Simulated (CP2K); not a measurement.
# NEXAFS of guanidine from linear-response TDDFT

Where do the core excitations of guanidine lie (C K and N K edges), and which settings decide that?

Calculated with CP2K 2026.2; linear-response TDDFT with core-valence separation, all-electron GAPW.

### Step 1. Set-up

Bond lengths: N1–C2 1.342 Å, C2–N3 1.342 Å, C2–N4 1.278 Å, N1–H5 1.012 Å, N1–H6 1.014 Å, N3–H7 1.012 Å, N3–H8 1.016 Å, N4–H9 1.021 Å. Angles: N1–C2–N3 112.7°, N1–C2–N4 125.7°, N3–C2–N4 121.6°, C2–N1–H5 114.7°, C2–N1–H6 112.3°, H5–N1–H6 110.9°, C2–N3–H7 112.5°, C2–N3–H8 109.4°, H7–N3–H8 110.2°, C2–N4–H9 109.7°.

### Step 2. Relaxing the start structure

The start structure is a rough guess, built from the bonding pattern.

run.inp reads:

```
&GLOBAL
  PROJECT mol
  RUN_TYPE GEO_OPT
  PRINT_LEVEL LOW
  PREFERRED_DIAG_LIBRARY SCALAPACK
&END GLOBAL
&MOTION
  &GEO_OPT
    OPTIMIZER BFGS
    MAX_ITER 60
    MAX_FORCE 6.0E-4
    MAX_DR 6.0E-3
    RMS_DR 3.0E-3
  &END GEO_OPT
&END MOTION
&FORCE_EVAL
  &DFT
    BASIS_SET_FILE_NAME BASIS_MOLOPT_UZH
    POTENTIAL_FILE_NAME POTENTIAL_UZH
    CHARGE 0
    &MGRID
      CUTOFF 320
      REL_CUTOFF 40
    &END MGRID
    &SCF
      EPS_SCF 1.0E-6
      MAX_SCF 60
    &END SCF
    &XC
      &XC_FUNCTIONAL PBE
      &END XC_FUNCTIONAL
    &END XC
  &END DFT
  &SUBSYS
    &CELL
      ABC 11 11 11
      PERIODIC XYZ
    &END CELL
    &TOPOLOGY
      &CENTER_COORDINATES
      &END CENTER_COORDINATES
    &END TOPOLOGY
    &COORD
      N     0.827000    0.722500   -0.344800
      C    -0.019200   -0.212800    0.112500
      N    -1.306100    0.126300   -0.057800
      N     0.315000   -1.320900    0.653500
      H     1.774900    0.639500   -0.000200
      H     0.473000    1.662600   -0.205600
      H    -1.500300    0.454400   -0.995700
      H    -1.897000   -0.669900    0.165000
      H     1.332900   -1.401800    0.673000
    &END COORD
    &KIND N
      BASIS_SET TZV2P-MOLOPT-PBE-GTH-q5
      POTENTIAL GTH-PBE-q5
    &END KIND
    &KIND C
      BASIS_SET TZV2P-MOLOPT-PBE-GTH-q4
      POTENTIAL GTH-PBE-q4
    &END KIND
    &KIND H
      BASIS_SET TZV2P-MOLOPT-PBE-GTH-q1
      POTENTIAL GTH-PBE-q1
    &END KIND
  &END SUBSYS
&END FORCE_EVAL
```

Run with:

```sh
$ OMP_NUM_THREADS=2 cp2k.psmp -i run.inp -o run.out
```

Numbers of over 12 decimals in the logs are rounded to 6 here.

What it wrote:

```text
 [... set-up and first SCF ...]
    15 DIIS/Diag.  0.36E-06    0.6     0.00000024       -38.5041194458 -2.41E-12
  *** SCF run converged in    15 steps ***
  Electronic density on regular grids:        -23.9999999996        0.0000000004
  Core density on regular grids:               23.9999999987       -0.0000000013
  Total charge density on r-space grids:       -0.0000000009
  Total charge density g-space grids:          -0.0000000009
  Overlap energy of the core charge distribution:               9.78448e-07
[...]
Total charge density on r-space grids:       -0.0000000001
  Total charge density g-space grids:          -0.0000000001
  Overlap energy of the core charge distribution:               7.16498e-07
  Self energy of the core charge distribution:                -94.905766
  Core Hamiltonian energy:                                     28.724208
  Hartree energy:                                              38.825906
  Exchange-correlation energy:                                -11.157214
  Total energy:                                               -38.512866
 ENERGY| Total FORCE_EVAL ( QS ) energy [hartree]            -38.512866
```

It took 1.7 min on 2 threads of Arm Neoverse V2, shared host; peak memory 0.72 GiB.

The optimisation converged. Bond lengths (Å): N1–C2 1.400, C2–N3 1.398, C2–N4 1.290, N–H 1.015 to 1.025.

### Step 3. C K edge, PBEh(45%), aug-cc-pVDZ

One atom of each bonding pattern is excited: C2 (bonded to 3 N).

run.inp reads:

```
&GLOBAL
  PROJECT mol
  RUN_TYPE ENERGY
  PRINT_LEVEL LOW
  PREFERRED_DIAG_LIBRARY SCALAPACK
&END GLOBAL
&FORCE_EVAL
  &DFT
    BASIS_SET_FILE_NAME EMSL_BASIS_SETS
    POTENTIAL_FILE_NAME POTENTIAL
    AUTO_BASIS RI_XAS MEDIUM
    CHARGE 0
    &MGRID
      CUTOFF 300
      REL_CUTOFF 50
      NGRIDS 5
    &END MGRID
    &QS
      METHOD GAPW
    &END QS
    &POISSON
      PERIODIC NONE
      PSOLVER WAVELET
    &END POISSON
    &SCF
      SCF_GUESS ATOMIC
      EPS_SCF 1.0E-07
      MAX_SCF 60
    &END SCF
    &XC
      &XC_FUNCTIONAL
        &HYB_GGA_XC_PBEH
          _BETA 0.45
        &END HYB_GGA_XC_PBEH
      &END XC_FUNCTIONAL
      &HF
        FRACTION 0.45
        &MEMORY
          MAX_MEMORY 3600
        &END MEMORY
      &END HF
    &END XC
    &XAS_TDP
      &DONOR_STATES
        DEFINE_EXCITED BY_INDEX
        ATOM_LIST 2
        STATE_TYPES 1s
        N_SEARCH 4
        LOCALIZE
      &END DONOR_STATES
      TAMM_DANCOFF T
      N_EXCITED 30
      GRID C 150 200
      &KERNEL
        RI_REGION 3
        &XC_FUNCTIONAL
          &HYB_GGA_XC_PBEH
            _BETA 0.45
          &END HYB_GGA_XC_PBEH
        &END XC_FUNCTIONAL
        &EXACT_EXCHANGE
          FRACTION 0.45
        &END EXACT_EXCHANGE
      &END KERNEL
    &END XAS_TDP
    &LOCALIZE
    &END LOCALIZE
  &END DFT
  &SUBSYS
    &CELL
      ABC 12 12 12
      PERIODIC NONE
    &END CELL
    &TOPOLOGY
      &CENTER_COORDINATES
      &END CENTER_COORDINATES
    &END TOPOLOGY
    &COORD
      N     0.865823    0.749901   -0.358663
      C    -0.002746   -0.242540    0.110411
      N    -1.345623    0.095110   -0.080470
      N     0.308355   -1.369340    0.655629
      H     1.830688    0.638832   -0.063921
      H     0.532677    1.704907   -0.245794
      H    -1.550065    0.540695   -0.971921
      H    -1.953120   -0.698810    0.107170
      H     1.314011   -1.418753    0.847559
    &END COORD
    &KIND N
      BASIS_SET aug-cc-pVDZ
      POTENTIAL ALL
    &END KIND
    &KIND C
      BASIS_SET aug-cc-pVDZ
      POTENTIAL ALL
    &END KIND
    &KIND H
      BASIS_SET aug-cc-pVDZ
      POTENTIAL ALL
    &END KIND
  &END SUBSYS
&END FORCE_EVAL
```

What it wrote:

```text
[banner, memory and clock lines left out]
 [... set-up lines ...]
 [... banner ...]
 TOTAL NUMBERS AND MAXIMUM NUMBERS
  Total number of            - Atomic kinds:                                   3
                             - Atoms:                                          9
                             - Shell sets:                                    57
                             - Shells:                                        61
                             - Primitive Cartesian functions:                103
                             - Cartesian basis functions:                    145
                             - Spherical basis functions:                    137
  Maximum angular momentum of the orbital basis functions:                     2
 SCF PARAMETERS         Density guess:                                    ATOMIC
                        max_scf:                                              60
                        max_scf_history:                                       0
                        max_diis:                                              4
                        eps_scf:                                        1.00E-07
                        eps_scf_history:                                0.00E+00
                        eps_diis:                                       1.00E-01
                        eps_eigval:                                     1.00E-05
                        level_shift [a.u.]:                             0.000000
                        Mixing method:                           DIRECT_P_MIXING
                        No outer SCF
 Extrapolation method: initial_guess
 Number of electrons:                                                         32
 Number of occupied orbitals:                                                 16
 Number of molecular orbitals:                                                16
 Number of orbital functions:                                                137
 Number of independent orbital functions:                                    137
 SCF WAVEFUNCTION OPTIMIZATION
  Step     Update method      Time    Convergence         Total energy    Change
     1 P_Mix/Diag. 0.40E+00    5.7     0.39231956      -206.1711954607 -2.06E+02
     2 P_Mix/Diag. 0.40E+00    1.7     0.22250366      -205.6329100690  5.38E-01
     3 P_Mix/Diag. 0.40E+00    1.7     0.13559468      -205.3985550461  2.34E-01
     4 P_Mix/Diag. 0.40E+00    1.7     0.08494284      -205.2935013793  1.05E-01
     5 DIIS/Diag.  0.70E-02    1.7     0.07407258      -205.2437353216  4.98E-02
     6 DIIS/Diag.  0.17E-02    1.7     0.00322395      -205.1887665691  5.50E-02
     7 DIIS/Diag.  0.78E-03    1.6     0.00148275      -205.1887794608 -1.29E-05
     8 DIIS/Diag.  0.15E-02    1.6     0.00146704      -205.1887767331  2.73E-06
     9 DIIS/Diag.  0.13E-03    1.7     0.00006933      -205.1887813917 -4.66E-06
    10 DIIS/Diag.  0.50E-04    1.6     0.00003415      -205.1887814201 -2.85E-08
    11 DIIS/Diag.  0.29E-04    1.7     0.00001042      -205.1887814233 -3.22E-09
    12 DIIS/Diag.  0.10E-04    1.7     0.00000622      -205.1887814237 -4.07E-10
    13 DIIS/Diag.  0.53E-05    1.7     0.00000215      -205.1887814238 -5.57E-11
    14 DIIS/Diag.  0.11E-05    1.6     0.00000050      -205.1887814238 -1.97E-11
    15 DIIS/Diag.  0.58E-06    1.6     0.00000031      -205.1887814238 -1.19E-12
    16 DIIS/Diag.  0.34E-06    1.7     0.00000011      -205.1887814238 -6.25E-13
    17 DIIS/Diag.  0.17E-06    1.7     0.00000009      -205.1887814238  8.53E-14
  *** SCF run converged in    17 steps ***
  Electronic density on regular grids:        -24.4834119007        7.5165880993
  Core density on regular grids:               32.0000000000       -0.0000000000
  Hard and soft densities (Lebedev):         -145.2180394226     -137.7014511649
  Total Rho_soft + Rho1_hard - Rho1_soft      -32.0000001584
  Total charge density (r-space):              -0.0000001584
  Total Rho_soft + Rho0_soft (g-space):        -0.0000002046
  Overlap energy of the core charge distribution:               2.26553e-06
  Self energy of the core charge distribution:               -179.563847
  Core Hamiltonian energy:                                    -26.967385
  Hartree energy:                                              63.927712
  Exchange-correlation energy:                                 -6.766945
  Hartree-Fock Exchange energy:                               -12.044325
  GAPW| Exc from hard and soft atomic rho1:                    -8.986556
  GAPW| local Eh = 1 center integrals:                        -34.787439
  Total energy:                                              -205.188781
  !===========================================================================!
  !                              XAS TDP                                      !
  !    Starting TDDFPT driven X-rays absorption spectroscopy calculations     !
  !===========================================================================!
  # Create and initialize the XAS_TDP environment
 LOCALIZE| The spread relative to a set of orbitals is computed
 LOCALIZE| Orbitals to be localized: Those with index between          1 and        4
 LOCALIZE| Spread defined by the Berry phase operator
 LOCALIZE| Optimal unitary transformation generated by Jacobi algorithm
  XAS_TDP| Reference calculation: Restricted Closed-Shell Kohn-Sham
  XAS_TDP| Tamm-Dancoff Approximation (TDA): On
  XAS_TDP| Transition Dipole Representation: VELOCITY
  XAS_TDP| EPS_PGF_XAS: 1.0E-05 (= EPS_PGF_ORB)
  XAS_TDP| EPS_FILTER: 1.0E-10
  XAS_TDP| Radial Grid(s) Info: Kind,  na,  nr
                                   C, 150, 200
  XAS_TDP| RI Region's Radius:  3.00 Ang
  XAS_TDP| XC Kernel Functional(s) used for the kernel:
 [... set-up lines ...]
  XAS_TDP| Exact Exchange Kernel: Yes
  EXACT_EXCHANGE| Scale: 0.450
  EXACT_EXCHANGE| Potential : Coulomb
  EXACT_EXCHANGE| EPS_SCREENING: 1.0E-08
  XAS_TDP| Overlap matrix occupation:  1.00
  # Localizing core orbitals for better identification
    Spread Functional     sum_in -w_i ln(|z_in|^2)    sum_in w_i(1-|z_in|^2)
                          sum_in w_i(1-|z_in|^2)/n
    Initial Spread (Berry) :                 0.3110466327        0.3107301245
                                             0.0776825311
    Localization by iterative Jacobi rotation
    Localization  for spin   1 converged in      1 iterations
    Spread Functional     sum_in -w_i ln(|z_in|^2)    sum_in w_i(1-|z_in|^2)
                          sum_in w_i(1-|z_in|^2)/n
    Total Spread (Berry) :                   0.3110263154        0.3107098441
                                             0.0776774610
  # Diagonalize localized MOs wrt the KS matrix in the subspace of each excited
    atom for better donor state identification.
  # Assign the relevant subset of the    4  lowest energy MOs to excited atoms
                    Associated    Associated        Distance to   MO spread (Ang^2)
  Spin  MO index    atom index     atom kind    MO center (Ang)   -w_i ln(|z_ij|^2)
     1         4             2             C          4.347E-05           2.755E-02
  # Integrating the xc kernel on the atomic grids ...
      Excited atom, natoms in RI_REGION:
                 2                    9
  # Computing the RI 3-center Coulomb integrals ...
  # Computing the RI 3-center Exchange integrals for batch    1(/   1) of 1 atoms of kind: C
  # Start of calculations for donor state of type 1s for atom   2 of kind C
    The following localized MO(s) have been associated with the donor state(s)
    based on the overlap with the components of a minimal STO basis:
                                             Spin   MO index     overlap(sum)
                                                1          4          1.00411
    The next best overlap for spin 1 is 0.00000 for MO with index    1
    Mulliken population analysis retricted to the associated MO(s) yields:
                                                  Spin  MO index     charge
                                                     1         4      1.005
    Calculations done:
    First singlet XAS excitation energy (eV):                283.861060
  !===========================================================================!
  !     End of TDDFPT driven X-rays absorption spectroscopy calculations      !
  !===========================================================================!
 ENERGY| Total FORCE_EVAL ( QS ) energy [hartree]           -205.188781
```

Wall time 37 s (2 threads); peak memory 1.3 GiB; 62 s of CPU time.

137 basis functions. The leading line of an atom is its first one with 35 % of the strongest within 2.5 eV of its lowest line over the strength cut. The first lines with a strength over 0.0015, states within 0.01 eV together:

```tsv
atom	energy (eV)	states	strength, one atom
C2 (bonded to 3 N)	283.86	1	0.0750
	287.74	1	0.0057
	288.28	1	0.0036
	288.42	1	0.0029
	288.76	1	0.0077
	289.73	1	0.0038
	289.99	1	0.0055
```

On this uncorrected scale the thresholds (GW2X ionisation energy less its shift, from the run below) lie at C2 288.8 eV; lines above them are discretised continuum.

Broadened with Gaussians of full width 0.5 eV, alike atoms added (oscillator strength per eV; rows of zeros left out):

```tsv
E (eV)	sum
283.25	0.002
283.50	0.034
283.75	0.123
284.00	0.113
284.25	0.027
284.50	0.002
286.50	0.001
286.75	0.001
287.25	0.002
287.50	0.008
287.75	0.012
288.00	0.009
288.25	0.012
288.50	0.016
288.75	0.017
289.00	0.009
289.25	0.003
289.50	0.005
289.75	0.020
290.00	0.040
290.25	0.033
290.50	0.012
290.75	0.008
291.00	0.006
291.25	0.003
291.50	0.003
291.75	0.006
292.00	0.014
292.25	0.022
292.50	0.029
292.75	0.040
293.00	0.038
293.25	0.014
293.50	0.005
293.75	0.009
294.00	0.010
294.25	0.017
294.50	0.014
294.75	0.004
295.00	0.002
295.25	0.001
295.50	0.005
295.75	0.016
```

### Step 4. GW2X correction, C K edge

Changed: GW2X switched on. The orbitals of the earlier run with this functional and basis are copied in, so most of the SCF is skipped.

run.inp, as its differences from that of step 3:

```diff
@@ -25,3 +25,3 @@
     &SCF
-      SCF_GUESS ATOMIC
+      SCF_GUESS RESTART
       EPS_SCF 1.0E-07
@@ -64,2 +64,4 @@
       &END KERNEL
+      &GW2X
+      &END GW2X
     &END XAS_TDP
```

What it wrote:

```text
 [... SCF ...]
 Total energy:                                              -205.188781
 [...]
  # Start of calculations for donor state of type 1s for atom   2 of kind C
    The following localized MO(s) have been associated with the donor state(s)
    based on the overlap with the components of a minimal STO basis:
                                             Spin   MO index     overlap(sum)
                                                1          4          1.00411
    The next best overlap for spin 1 is 0.00000 for MO with index    1
    Mulliken population analysis retricted to the associated MO(s) yields:
                                                  Spin  MO index     charge
                                                     1         4      1.005
    - GW2X correction for donor MO with spin  1 and MO index    4:
                             iteration                convergence (eV)
                                     1                       11.468812
                                     2                        1.418171
                                     3                        0.010117
                                     4                        0.000000
      Final GW2X shift for this donor MO (eV):   6.191856
    Calculations done:
    First singlet XAS excitation energy (eV):                290.052917
    Ionization potentials for XPS (GW2X):                    294.943824
  !===========================================================================!
  !     End of TDDFPT driven X-rays absorption spectroscopy calculations      !
  !===========================================================================!
 ENERGY| Total FORCE_EVAL ( QS ) energy [hartree]           -204.156122
```

Elapsed: 13 s, on 2 threads; peak memory 1.3 GiB; 22 s of CPU time.

The closing ENERGY line (-204.156 Ha) differs from the SCF total energy (-205.189 Ha); it is printed after the GW2X step and isn't used here.

Against PBEh(45%) in aug-cc-pVDZ, the leading line moves by +6.19 eV, to 290.05 eV.

```tsv
atom	GW2X shift (eV)	core ionisation energy (eV)	leading line (eV)	term value (eV)
C2	6.19	294.94	290.05	4.89
```

[end of part 1 of 3]

[Banner, clock and machine lines of the logs are left out without a mark of their own.]

[Logs are printed without paths, hosts, clocks, repeated set-up lines and the standing remarks that a program may print on its own settings, such as how far it seeks lower states.]

[Hosts, paths, dates, database ids (printed as entryN), source tags and the programs' standing remarks are cut or masked in the printed files.]
